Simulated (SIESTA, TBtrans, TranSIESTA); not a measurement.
# 1 layer of KF(001) between Na(100) leads: electron transport, first of a series, part 4 of 5

How does the conductance change along a series of junctions, the first being 1 layer of KF(001) between Na(100) leads? The current runs along the third cell vector; the first and last atoms are layers of the leads.

SIESTA 5.4.2, TranSIESTA 5.4.2 and TBtrans 5.4.2; PBE, numerical atomic orbitals (DZP), PseudoDojo norm-conserving files converted to PSML; Green functions with half-infinite leads (the session's first sound run).

So far, conductance (G₀): step 4 (transmission at zero bias, 15 atoms, case layers 1) 0.140; step 6 (16 atoms, case layers 2) 0.0233. Also open channels of the lead: step 4 1.23.

## 8. Transmission at zero bias, 19 atoms, case layers 3

This step: PBE, numerical atomic orbitals (DZP), PseudoDojo norm-conserving files converted to PSML; open system by non-equilibrium Green functions (TBtrans 5.4.2).

Input file TBT.fdf:

```
TS.Voltage 0 eV
%block TBT.k
  12 0 0 0.0
  0 12 0 0.0
  0 0 1 0.0
%endblock TBT.k
%block TBT.Contour.line
  from -1.02 eV to 1.02 eV
  delta 0.04 eV
  method mid-rule
%endblock TBT.Contour.line
TBT.T.Bulk true
TBT.DOS.Gf true
TBT.T.Eig 0
TBT.Elecs.Eta 0.0001 eV
%include DEV.fdf
```

Launch:

```console
$ OMP_NUM_THREADS=1 mpirun -n 4 tbtrans TBT.fdf > s2.tbt0.out
```

Output:

```text
[set-up: chosen lines alone; mixer, timer, moment and ruler lines and repeats of a warning are left out throughout]
                           *  WELCOME TO TBtrans  *
reinit: Reading from file TBT.fdf
reinit: System Label: DEV
tbt: Number of transport k-points = 74
tbt: Electronic temperature (reference)             =  300.0000 K
tbt: No applied bias
tbt:           >> Electrodes <<
tbt: >> Left
tbt:   Chemical shift                               =    0.000000 eV
tbt:   Electronic temperature                       =  300.000000 K
[...]
tbt:   Chemical shift                               =    0.000000 eV
tbt:   Electronic temperature                       =  300.000000 K
tbt:   Electrode self-energy imaginary Eta          =  0.1000E-03 eV
ts:              >> TBtrans contour <<
 Left principal cell is perfect!
 Right principal cell is perfect!
Region (11): [A]-device
  [ 5 -- 15 ]
  [ 1 -- 4 ]
  [ 16 -- 19 ]
  [ 12 -- 15 ]
Region (3): [TRI] device region
tbt: [memory] sum of electrode and sparse: 1.826 MB
tbt: Estimated file size of DEV.TBT.nc: 2.684 MB
[...]
Currents (ensure entire Fermi function window):
Left -> Right, V [V] / I [A]:  0.00000     V /  0.00000     A
Left -> Right, V [V] / P [W]:  0.00000     V /  0.00000     W
```

Run time: 7.4 s. Hardware: 4 MPI ranks of Arm Neoverse V2, shared host; peak memory 0.18 GiB.

One spin. Table of transmission by energy, zero at the Fermi level:

```
energy (eV)  transmission
     -1.000        7.4e-4
     -0.920        8.1e-4
     -0.880        8.4e-4
     -0.800        9.2e-4
     -0.720       0.00101
     -0.640       0.00112
     -0.600       0.00118
     -0.520       0.00132
     -0.440       0.00149
     -0.360       0.00168
     -0.320       0.00180
     -0.240       0.00206
     -0.160       0.00238
     -0.120       0.00257
     -0.040       0.00302
      0.000       0.00328
      0.040       0.00358
      0.120       0.00428
      0.160       0.00470
      0.240       0.00572
      0.320       0.00706
      0.360       0.00787
      0.440       0.00989
      0.520        0.0126
      0.600        0.0162
      0.640        0.0185
      0.720        0.0241
      0.800        0.0317
      0.880        0.0414
      0.920        0.0472
      1.000        0.0605
```

The conductance is 0.00330 G0, 0.024 times that of the case layers 1. The thermopower is negative, since T(E) rises through the Fermi level. By hand: Mott's formula S = −(π²k²T/3e) d ln T/dE has the factor 7.33 µV/K × eV at 300 K; T(−0.05 eV) = 0.002960 and T(+0.05 eV) = 0.003658 give a slope of 2.12 per eV and S ≈ -15.5 µV/K, against -15.6 from the full integral. Per area that is a resistance of 0.689 Ω µm².

## 9. The junction at zero bias, 20 atoms, case layers 4

This step: PBE, numerical atomic orbitals (DZP), PseudoDojo norm-conserving files converted to PSML; open system by non-equilibrium Green functions (TranSIESTA 5.4.2).

System of this step: 4 layers of KF(001) between Na(100) leads. The cell holds 20 atoms: 12 Na, 4 F and 4 K. Its edges and angles: a = 4.200 Å, b = 4.200 Å, c = 35.900 Å, α = 90.0°, β = 90.0°, γ = 90.0°. Regions: left electrode layer, 4 atoms (4 Na); scattering region, 12 atoms (4 Na, 4 F and 4 K); right electrode layer, 4 atoms (4 Na). The structure's axis is c.

Changed here: layers 4.

Input file DEV.fdf:

```
SystemLabel DEV
NumberOfAtoms 20
NumberOfSpecies 3
%block ChemicalSpeciesLabel
  1 11 Na
  2 9 F
  3 19 K
%endblock ChemicalSpeciesLabel
LatticeConstant 1.0 Ang
%block LatticeVectors
  4.200000 0.000000 0.000000
  0.000000 4.200000 0.000000
  0.000000 0.000000 35.900000
%endblock LatticeVectors
AtomicCoordinatesFormat Ang
%block AtomicCoordinatesAndAtomicSpecies
  0.000000 0.000000 1.050000 1
  2.100000 2.100000 3.150000 1
  0.000000 0.000000 5.250000 1
  2.100000 2.100000 7.350000 1
  0.000000 0.000000 9.450000 1
  2.100000 2.100000 11.550000 1
  2.100000 2.100000 14.050000 2
  0.000000 0.000000 14.050000 3
  0.000000 0.000000 16.650000 2
  2.100000 2.100000 16.650000 3
  2.100000 2.100000 19.250000 2
  0.000000 0.000000 19.250000 3
  0.000000 0.000000 21.850000 2
  2.100000 2.100000 21.850000 3
  0.000000 0.000000 24.350000 1
  2.100000 2.100000 26.450000 1
  0.000000 0.000000 28.550000 1
  2.100000 2.100000 30.650000 1
  0.000000 0.000000 32.750000 1
  2.100000 2.100000 34.850000 1
%endblock AtomicCoordinatesAndAtomicSpecies
XC.Functional GGA
XC.Authors PBE
PAO.BasisSize DZP
PAO.EnergyShift 0.01 Ry
PAO.SplitNorm 0.15
Mesh.Cutoff 300 Ry
ElectronicTemperature 300 K
Spin non-polarized
MaxSCFIterations 200
SCF.MustConverge true
SCF.DM.Tolerance 0.002
SCF.H.Tolerance 0.03 eV
TS.SCF.DM.Tolerance 0.0001
TS.SCF.H.Tolerance 2.205e-04 Ry
SCF.Mixer.Method Pulay
SCF.Mixer.Weight 0.05
SCF.Mixer.History 10
WriteMullikenPop 1
%block kgrid.MonkhorstPack
  6 0 0 0.0
  0 6 0 0.0
  0 0 2 0.0
%endblock kgrid.MonkhorstPack
%block TS.Elecs
  Left
  Right
%endblock TS.Elecs
%block TS.Elec.Left
  HS ELEC.TSHS
  DM-init bulk
  chemical-potential Left
  semi-inf-direction -A3
  electrode-position 1
  bulk true
  Eta 0.0001 eV
  Out-of-core true
  tbt.Out-of-core false
%endblock TS.Elec.Left
%block TS.Elec.Right
  HS ELEC.TSHS
  DM-init bulk
  chemical-potential Right
  semi-inf-direction +A3
  electrode-position end -1
  bulk true
  Eta 0.0001 eV
  Out-of-core true
  tbt.Out-of-core false
%endblock TS.Elec.Right
%block TS.ChemPots
  Left
  Right
%endblock TS.ChemPots
%block TS.ChemPot.Left
  mu V/2
  contour.eq
    begin
      C-Left
      T-Left
    end
%endblock TS.ChemPot.Left
%block TS.Contour.C-Left
  part circle
  from -80.0 eV + V/2 to -10 kT + V/2
  points 40
  method g-legendre
%endblock TS.Contour.C-Left
%block TS.Contour.T-Left
  part tail
  from prev to inf
  points 10
  method g-fermi
%endblock TS.Contour.T-Left
%block TS.ChemPot.Right
  mu -V/2
  contour.eq
    begin
      C-Right
      T-Right
    end
%endblock TS.ChemPot.Right
%block TS.Contour.C-Right
  part circle
  from -80.0 eV - V/2 to -10 kT - V/2
  points 40
  method g-legendre
%endblock TS.Contour.C-Right
%block TS.Contour.T-Right
  part tail
  from prev to inf
  points 10
  method g-fermi
%endblock TS.Contour.T-Right
TS.Elecs.Neglect.Principal true
TS.Contours.Eq.Pole 2.5 eV
%block TS.Contours.nEq
  neq
%endblock TS.Contours.nEq
%block TS.Contour.nEq.neq
  part line
  from -|V|/2 - 5 kT to |V|/2 + 5 kT
  delta 0.02 eV
  method mid-rule
%endblock TS.Contour.nEq.neq
Diag.ParallelOverK true
SaveElectrostaticPotential true
DM.UseSaveDM true
SolutionMethod transiesta
TS.Voltage 0 eV
TS.SCF.dQ.Converge false
TS.Contours.nEq.Eta 0.005 eV
```

Launch:

```console
$ OMP_NUM_THREADS=1 mpirun -n 4 siesta DEV.fdf > s3.scf0.out
```

Output:

```text
[...]
initatomlists: Number of atoms, orbitals, and projectors:     20   196   220
siesta: k-grid: Number of k-points = 46
ts: Voltage                                         =    0.0000 Volts
Attempting to read DM, EDM from TSDE file... Failed...
Attempting to read DM from file... Failed...
InitMesh: MESH = 48 x 48 x 384 = 884736
[...]
iscf     Eharris(eV)        E_KS(eV)     FreeEng(eV)     dDmax    Ef(eV) dHmax(eV)
[...]
ts-scf:   18   -23712.024279   -23712.086242   -23712.086242  0.001089 -3.241339  0.005992
[...]
ts-scf:   20   -23712.089338   -23712.085133   -23712.085133  0.000112 -3.241339  0.003342
ts-q:    99.931    35.781     0.150    35.781     0.150  0.120E-01
ts-scf:   21   -23712.081784   -23712.083452   -23712.083452  0.000040 -3.241339  0.002003
[...]
SCF Convergence by DM+H criterion
max |DM_out - DM_in|         :     0.0000395655
max |H_out - H_in|      (eV) :     0.0020034575
     Q(TS) - Q(dev)          :     0.0119836902
SCF cycle converged after 21 iterations
Total charge                  [Q]  :    172.01198
Excess charge                [dQ]  :  1.19837E-02
siesta:         Total =  -20879.046338
siesta:         Fermi =      -3.241339
Job completed
```

Elapsed: 54 s, on 4 MPI ranks; peak memory 1.1 GiB.

The open region is not held to a fixed charge; it ends 0.012 electron over neutrality, which is small.

## 10. Transmission at zero bias, 20 atoms, case layers 4

This step: PBE, numerical atomic orbitals (DZP), PseudoDojo norm-conserving files converted to PSML; open system by non-equilibrium Green functions (TBtrans 5.4.2).

TBT.fdf is that of step 8.

Launch:

```console
$ OMP_NUM_THREADS=1 mpirun -n 4 tbtrans TBT.fdf > s3.tbt0.out
```

Output:

```text
[set-up: chosen lines alone; mixer, timer, moment and ruler lines and repeats of a warning are left out throughout]
                           *  WELCOME TO TBtrans  *
reinit: Reading from file TBT.fdf
reinit: System Label: DEV
tbt: Number of transport k-points = 74
tbt: Electronic temperature (reference)             =  300.0000 K
tbt: No applied bias
tbt:           >> Electrodes <<
tbt: >> Left
tbt:   Chemical shift                               =    0.000000 eV
tbt:   Electronic temperature                       =  300.000000 K
[...]
tbt:   Chemical shift                               =    0.000000 eV
tbt:   Electronic temperature                       =  300.000000 K
tbt:   Electrode self-energy imaginary Eta          =  0.1000E-03 eV
ts:              >> TBtrans contour <<
 Left principal cell is perfect!
 Right principal cell is perfect!
Region (12): [A]-device
  [ 5 -- 16 ]
  [ 1 -- 4 ]
  [ 17 -- 20 ]
  [ 12 -- 16 ]
Region (3): [TRI] device region
tbt: [memory] sum of electrode and sparse: 2.002 MB
tbt: Estimated file size of DEV.TBT.nc: 2.871 MB
[...]
Currents (ensure entire Fermi function window):
Left -> Right, V [V] / I [A]:  0.00000     V /  0.00000     A
Left -> Right, V [V] / P [W]:  0.00000     V /  0.00000     W
```

It took 7.7 s on 4 MPI ranks; peak memory 0.19 GiB.

One spin. Table of transmission by energy, zero at the Fermi level:

```
energy (eV)  transmission
     -1.000        5.6e-5
     -0.920        6.4e-5
     -0.800        7.8e-5
     -0.720        9.1e-5
     -0.600        1.2e-4
     -0.520        1.4e-4
     -0.440        1.7e-4
     -0.320        2.3e-4
     -0.240        2.8e-4
     -0.160        3.6e-4
     -0.040        5.3e-4
      0.000        6.1e-4
      0.040        7.0e-4
      0.160       0.00111
      0.240       0.00157
      0.320       0.00227
      0.440       0.00421
      0.520       0.00667
      0.600        0.0109
      0.720        0.0236
      0.800        0.0376
      0.920        0.0631
      1.000        0.0776
```

The conductance is 6.2e-4 G0, 0.0044 times that of the case layers 1. The thermopower is negative, since T(E) rises through the Fermi level. By hand: Mott's formula S = −(π²k²T/3e) d ln T/dE has the factor 7.33 µV/K × eV at 300 K; T(−0.05 eV) = 5.11e-4 and T(+0.05 eV) = 7.28e-4 give a slope of 3.53 per eV and S ≈ -25.9 µV/K, against -26.3 from the full integral. Per area that is a resistance of 3.69 Ω µm².

## 11. The junction at zero bias, 23 atoms, case layers 5

This step: PBE, numerical atomic orbitals (DZP), PseudoDojo norm-conserving files converted to PSML; open system by non-equilibrium Green functions (TranSIESTA 5.4.2).

System of this step: 5 layers of KF(001) between Na(100) leads. The cell holds 23 atoms: 13 Na, 5 F and 5 K. Cell: a = 4.200 Å, b = 4.200 Å, c = 40.600 Å, α = 90.0°, β = 90.0°, γ = 90.0°. Regions: left electrode layer, 4 atoms (4 Na); scattering region, 15 atoms (5 Na, 5 F and 5 K); right electrode layer, 4 atoms (4 Na). The structure's axis is c.

Changed here: layers 5.

Changes to DEV.fdf since step 9:

```diff
@@ -1,3 +1,3 @@
 SystemLabel DEV
-NumberOfAtoms 20
+NumberOfAtoms 23
 NumberOfSpecies 3
@@ -12,3 +12,3 @@
   0.000000 4.200000 0.000000
-  0.000000 0.000000 35.900000
+  0.000000 0.000000 40.600000
 %endblock LatticeVectors
@@ -30,8 +30,11 @@
   2.100000 2.100000 21.850000 3
-  0.000000 0.000000 24.350000 1
-  2.100000 2.100000 26.450000 1
-  0.000000 0.000000 28.550000 1
-  2.100000 2.100000 30.650000 1
-  0.000000 0.000000 32.750000 1
-  2.100000 2.100000 34.850000 1
+  2.100000 2.100000 24.450000 2
+  0.000000 0.000000 24.450000 3
+  2.100000 2.100000 26.950000 1
+  0.000000 0.000000 29.050000 1
+  2.100000 2.100000 31.150000 1
+  0.000000 0.000000 33.250000 1
+  2.100000 2.100000 35.350000 1
+  0.000000 0.000000 37.450000 1
+  2.100000 2.100000 39.550000 1
 %endblock AtomicCoordinatesAndAtomicSpecies
```

Launch:

```console
$ OMP_NUM_THREADS=1 mpirun -n 4 siesta DEV.fdf > s4.scf0.out
```

Output:

```text
[...]
initatomlists: Number of atoms, orbitals, and projectors:     23   227   259
siesta: k-grid: Number of k-points = 46
ts: Voltage                                         =    0.0000 Volts
Attempting to read DM, EDM from TSDE file... Failed...
Attempting to read DM from file... Failed...
InitMesh: MESH = 48 x 48 x 432 = 995328
[...]
iscf     Eharris(eV)        E_KS(eV)     FreeEng(eV)     dDmax    Ef(eV) dHmax(eV)
[...]
ts-scf:   96   -26445.249686   -26445.252802   -26445.252802  0.000149 -3.307532  0.014747
[...]
ts-scf:   98   -26445.259708   -26445.260179   -26445.260179  0.000119 -3.307532  0.004354
ts-q:   124.844    35.781     0.145    35.781     0.228 -0.249E-02
ts-scf:   99   -26445.267179   -26445.263684   -26445.263684  0.000085 -3.307532  0.001041
[...]
SCF Convergence by DM+H criterion
max |DM_out - DM_in|         :     0.0000846771
max |H_out - H_in|      (eV) :     0.0010406649
     Q(TS) - Q(dev)          :    -0.0024899219
SCF cycle converged after 99 iterations
Total charge                  [Q]  :    196.99751
Excess charge                [dQ]  : -2.48992E-03
siesta:         Total =  -23612.226570
siesta:         Fermi =      -3.307532
Job completed
```

Run time: 3.7 min. Hardware: 4 MPI ranks; peak memory 1.2 GiB.

The open region is not held to a fixed charge; it ends 0.0025 electron under neutrality, which is small.

## 12. Transmission at zero bias, 23 atoms, case layers 5

This step: PBE, numerical atomic orbitals (DZP), PseudoDojo norm-conserving files converted to PSML; open system by non-equilibrium Green functions (TBtrans 5.4.2).

TBT.fdf is that of step 10.

Launch:

```console
$ OMP_NUM_THREADS=1 mpirun -n 4 tbtrans TBT.fdf > s4.tbt0.out
```

Output:

```text
[set-up: chosen lines alone; mixer, timer, moment and ruler lines and repeats of a warning are left out throughout]
                           *  WELCOME TO TBtrans  *
reinit: Reading from file TBT.fdf
reinit: System Label: DEV
tbt: Number of transport k-points = 74
tbt: Electronic temperature (reference)             =  300.0000 K
tbt: No applied bias
tbt:           >> Electrodes <<
tbt: >> Left
tbt:   Chemical shift                               =    0.000000 eV
tbt:   Electronic temperature                       =  300.000000 K
[...]
tbt:   Chemical shift                               =    0.000000 eV
tbt:   Electronic temperature                       =  300.000000 K
tbt:   Electrode self-energy imaginary Eta          =  0.1000E-03 eV
ts:              >> TBtrans contour <<
 Left principal cell is perfect!
 Right principal cell is perfect!
Region (15): [A]-device
  [ 5 -- 19 ]
  [ 1 -- 4 ]
  [ 20 -- 23 ]
  [ 16 -- 19 ]
Region (3): [TRI] device region
tbt: [memory] sum of electrode and sparse: 2.316 MB
tbt: Estimated file size of DEV.TBT.nc: 3.317 MB
[...]
Currents (ensure entire Fermi function window):
Left -> Right, V [V] / I [A]:  0.00000     V /  0.00000     A
Left -> Right, V [V] / P [W]:  0.00000     V /  0.00000     W
```

It took 8.5 s on 4 MPI ranks; peak memory 0.19 GiB.

One spin. The transmission by energy, zero at the Fermi level:

energy (eV), log10 transmission and a bar from the least value:
```
   -1.000       -5.1 
   -0.960       -5.1 
   -0.880       -5.0 #
   -0.840       -5.0 #
   -0.800       -5.0 #
   -0.720       -4.9 ##
   -0.680       -4.9 ##
   -0.640       -4.8 ###
   -0.560       -4.7 ###
   -0.520       -4.7 ####
   -0.440       -4.6 ####
   -0.400       -4.5 #####
   -0.360       -4.5 #####
   -0.280       -4.4 ######
   -0.240       -4.3 ######
   -0.200       -4.2 #######
   -0.120       -4.1 ########
   -0.080       -4.0 ########
   -0.040       -4.0 #########
    0.000       -3.9 ##########
    0.040       -3.8 ##########
    0.080       -3.7 ###########
    0.120       -3.6 ###########
    0.200       -3.4 #############
    0.240       -3.3 ##############
    0.280       -3.2 ###############
    0.360       -3.0 ################
    0.400       -2.9 #################
    0.440       -2.7 ##################
    0.520       -2.4 #####################
    0.560       -2.2 ######################
    0.640       -1.9 #########################
    0.680       -1.7 ##########################
    0.720       -1.6 ###########################
    0.800       -1.3 #############################
    0.840       -1.3 #############################
    0.880       -1.2 ##############################
    0.960       -1.2 ##############################
    1.000       -1.2 ##############################
```

The conductance is 1.4e-4 G0, 9.7e-4 times that of the case layers 1. The thermopower is negative, since T(E) rises through the Fermi level. Per area that is a resistance of 16.7 Ω µm².

## 13. The junction at zero bias, 24 atoms, case layers 6

This step: PBE, numerical atomic orbitals (DZP), PseudoDojo norm-conserving files converted to PSML; open system by non-equilibrium Green functions (TranSIESTA 5.4.2).

System of this step: 6 layers of KF(001) between Na(100) leads. The cell holds 24 atoms: 12 Na, 6 F and 6 K. Its edges and angles: a = 4.200 Å, b = 4.200 Å, c = 41.100 Å, α = 90.0°, β = 90.0°, γ = 90.0°. Regions: left electrode layer, 4 atoms (4 Na); scattering region, 16 atoms (4 Na, 6 F and 6 K); right electrode layer, 4 atoms (4 Na). The structure's axis is c.

Changed here: layers 6.

Changes to DEV.fdf since step 11:

```diff
@@ -1,3 +1,3 @@
 SystemLabel DEV
-NumberOfAtoms 23
+NumberOfAtoms 24
 NumberOfSpecies 3
@@ -12,3 +12,3 @@
   0.000000 4.200000 0.000000
-  0.000000 0.000000 40.600000
+  0.000000 0.000000 41.100000
 %endblock LatticeVectors
@@ -32,9 +32,10 @@
   0.000000 0.000000 24.450000 3
-  2.100000 2.100000 26.950000 1
-  0.000000 0.000000 29.050000 1
-  2.100000 2.100000 31.150000 1
-  0.000000 0.000000 33.250000 1
-  2.100000 2.100000 35.350000 1
-  0.000000 0.000000 37.450000 1
-  2.100000 2.100000 39.550000 1
+  0.000000 0.000000 27.050000 2
+  2.100000 2.100000 27.050000 3
+  0.000000 0.000000 29.550000 1
+  2.100000 2.100000 31.650000 1
+  0.000000 0.000000 33.750000 1
+  2.100000 2.100000 35.850000 1
+  0.000000 0.000000 37.950000 1
+  2.100000 2.100000 40.050000 1
 %endblock AtomicCoordinatesAndAtomicSpecies
```

Launch:

```console
$ OMP_NUM_THREADS=1 mpirun -n 4 siesta DEV.fdf > s5.scf0.out
```

Output:

```text
[...]
initatomlists: Number of atoms, orbitals, and projectors:     24   240   282
siesta: k-grid: Number of k-points = 46
ts: Voltage                                         =    0.0000 Volts
Attempting to read DM, EDM from TSDE file... Failed...
Attempting to read DM from file... Failed...
InitMesh: MESH = 48 x 48 x 432 = 995328
[...]
iscf     Eharris(eV)        E_KS(eV)     FreeEng(eV)     dDmax    Ef(eV) dHmax(eV)
[...]
ts-scf:   17   -26692.230134   -26692.218371   -26692.218371  0.000194 -3.241542  0.187892
[...]
ts-scf:   19   -26692.067758   -26692.106291   -26692.106291  0.000815 -3.241542  0.003798
ts-q:   131.934    35.781     0.150    35.781     0.150  0.139E-01
ts-scf:   20   -26692.105352   -26692.105814   -26692.105814  0.000059 -3.241542  0.002327
[...]
SCF Convergence by DM+H criterion
max |DM_out - DM_in|         :     0.0000594606
max |H_out - H_in|      (eV) :     0.0023272127
     Q(TS) - Q(dev)          :     0.0139055724
SCF cycle converged after 20 iterations
Total charge                  [Q]  :    204.01391
Excess charge                [dQ]  :  1.39056E-02
siesta:         Total =  -23859.068700
siesta:         Fermi =      -3.241542
Job completed
```

Elapsed: 73 s, on 4 MPI ranks; peak memory 1.2 GiB.

The open region is not held to a fixed charge; it ends 0.014 electron over neutrality, which is small.

[end of part 4 of 5]

[Logs are printed without paths, hosts, clocks, repeated set-up lines and the standing remarks that a program may print on its own settings, such as how far it seeks lower states.]

[Hosts, paths, dates, database ids (printed as entryN), source tags and the programs' standing remarks are cut or masked in the printed files.]

[The hand estimate by Mott's formula is printed only where it lies within 25 % of the full integral.]
